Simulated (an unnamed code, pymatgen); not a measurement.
## ZnPb: calculated diffraction lines

```cif
data_sample
_cell_length_a 3.53098
_cell_length_b 3.53098
_cell_length_c 3.94813
_cell_angle_alpha 90.0000
_cell_angle_beta 90.0000
_cell_angle_gamma 90.0000
_space_group_name_H-M_alt 'P4/mmm'
_space_group_IT_number 123
loop_
_space_group_symop_operation_xyz
  'x,y,z'
  '-x,-y,-z'
  '-y,x,z'
  'y,-x,-z'
  '-x,-y,z'
  'x,y,-z'
  'y,-x,z'
  '-y,x,-z'
  'x,-y,-z'
  '-x,y,z'
  '-y,-x,-z'
  'y,x,z'
  '-x,y,-z'
  'x,-y,z'
  'y,x,-z'
  '-y,-x,z'
loop_
_atom_site_label
_atom_site_type_symbol
_atom_site_fract_x
_atom_site_fract_y
_atom_site_fract_z
_atom_site_occupancy
  Pb1 Pb 0.500000 0.500000 0.500000 1
  Zn1 Zn 0.000000 0.000000 0.000000 1
```

The structure is made up (other elements in a known structure type) and was relaxed with DFT (PBE) in that symmetry; it need not be stable.

Predict the lines for Mo Kα1 X-rays, λ = 0.7093 Å, 0° to 45° (lines of intensity 0.5 or more), with no thermal factor.

```tsv
2θ (°)	d (Å)	I	hkl
10.307	3.9481	14.9	001
11.529	3.5310	23.1	100
15.488	2.6319	100.0	101
16.332	2.4968	43.7	110
19.350	2.1102	13.3	111
20.699	1.9741	11.7	002
23.177	1.7655	17.1	200
23.756	1.7231	7.8	102
25.424	1.6117	6.5	201
25.957	1.5791	6.2	210
26.479	1.5485	23.2	112
27.996	1.4662	39.4	211
31.267	1.3160	0.9	003
31.269	1.3160	14.1	202
33.008	1.2484	5.9	220
33.428	1.2332	11.4	103
33.429	1.2331	6.1	212
34.669	1.1903	2.8	221
35.074	1.1770	1.3	300
35.471	1.1642	2.6	113
36.652	1.1279	8.5	301
37.038	1.1166	8.2	310
38.547	1.0745	4.1	311
39.281	1.0551	1.9	203
39.282	1.0551	6.7	222
41.073	1.0110	11.6	213
41.074	1.0109	1.7	302
42.116	0.9870	1.3	004
42.463	0.9793	1.5	320
42.804	0.9719	10.1	312
43.812	0.9506	1.4	104
43.816	0.9505	9.3	321
```

The strongest lines are 101 at 15.49°, 110 at 16.33° and 211 at 28.00°. These are simulated lines (pymatgen; kinematic powder X-ray diffraction, neutral independent atoms without anomalous dispersion, Lorentz-polarisation factor of an unpolarised beam without monochromator).

Intensity goes as |F|² × multiplicity × Lorentz-polarisation factor, with F = Σ f exp(−B s²) × Σ exp 2πi(hx + ky + lz) over the elements, s = sin θ/λ (f in electrons):

| hkl | s (Å⁻¹) | Pb: f·T × phase sum | Zn: f·T × phase sum | abs F | m | LP | I |
| --- | --- | --- | --- | --- | --- | --- | --- |
| 101 | 0.190 | 70.39 × (1.00) | 24.67 × (1.00) | 95.1 | 8 | 107.2 | 100.0 |
| 102 | 0.290 | 62.38 × (-1.00) | 21.03 × (1.00) | 41.3 | 8 | 44.3 | 7.8 |
| 110 | 0.200 | 69.54 × (1.00) | 24.29 × (1.00) | 93.8 | 4 | 96.2 | 43.7 |

For 101, |F| is 100 % of what all atoms in phase would give; for 102 it is 50 %.

Predict the lines for neutrons of λ = 2.41 Å, 10° to 150° (lines of intensity 2 or more), with isotropic B of 0.82 Å² (Pb) and 0.96 Å² (Zn).

```
 2θ (°)   d (Å)      I  hkl
 35.541  3.9481    3.3  001
 39.908  3.5310    5.4  100
 54.495  2.6320  100.0  101
 57.713  2.4968   45.4  110
 69.644  2.1102    4.2  111
 75.239  1.9741   15.0  002
 86.083  1.7655   25.3  200
 88.747  1.7231    3.1  102
 96.776  1.6117    2.9  201
 99.475  1.5791    2.9  210
102.184  1.5485   43.5  112
110.543  1.4662   84.2  211
132.602  1.3160   45.8  202
149.699  1.2484   30.8  220
```

The strongest lines are 101 at 54.49°, 211 at 110.54° and 202 at 132.60°. Calculated with pymatgen: kinematic powder neutron diffraction, constant wavelength, bound coherent scattering lengths of natural elements, Lorentz factor 1/(sin² θ cos θ), nuclear scattering alone.

Intensity goes as |F|² × multiplicity × Lorentz factor, with F = Σ b exp(−B s²) × Σ exp 2πi(hx + ky + lz) over the elements, s = sin θ/λ (b in fm):

| hkl | s (Å⁻¹) | Pb: b·T × phase sum | Zn: b·T × phase sum | abs F | m | L | I |
| --- | --- | --- | --- | --- | --- | --- | --- |
| 101 | 0.190 | 9.13 × (1.00) | 5.49 × (1.00) | 14.6 | 8 | 5.4 | 100.0 |
| 202 | 0.380 | 8.36 × (1.00) | 4.94 × (1.00) | 13.3 | 8 | 3.0 | 45.8 |
| 100 | 0.142 | 9.25 × (-1.00) | 5.57 × (1.00) | 3.7 | 4 | 9.1 | 5.4 |

For 101, |F| is 100 % of what all atoms in phase would give; for 100 it is 25 %.

Scattering powers: Pb Z = 82, b = 9.405 fm and Zn Z = 30, b = 5.68 fm.

What the underlying runs cost (ZnPb), all on 4 threads of Intel Xeon Platinum 8488C (Sapphire Rapids), shared host:

| program | run | level | atoms | k-mesh | cutoff | wall time |
| --- | --- | --- | --- | --- | --- | --- |
| pymatgen | X-ray powder pattern | – | – | – | – | 1.4 s |
| pymatgen | neutron powder pattern | – | – | – | – | 1.6 s |
| unnamed code | cell relaxation | PBE | 2 | 8×8×6 | 420 eV | 5.8 s |

[Logs are printed without paths, hosts, clocks, repeated set-up lines and the standing remarks that a program may print on its own settings, such as how far it seeks lower states.]

[A formula made up here can match a known compound.]
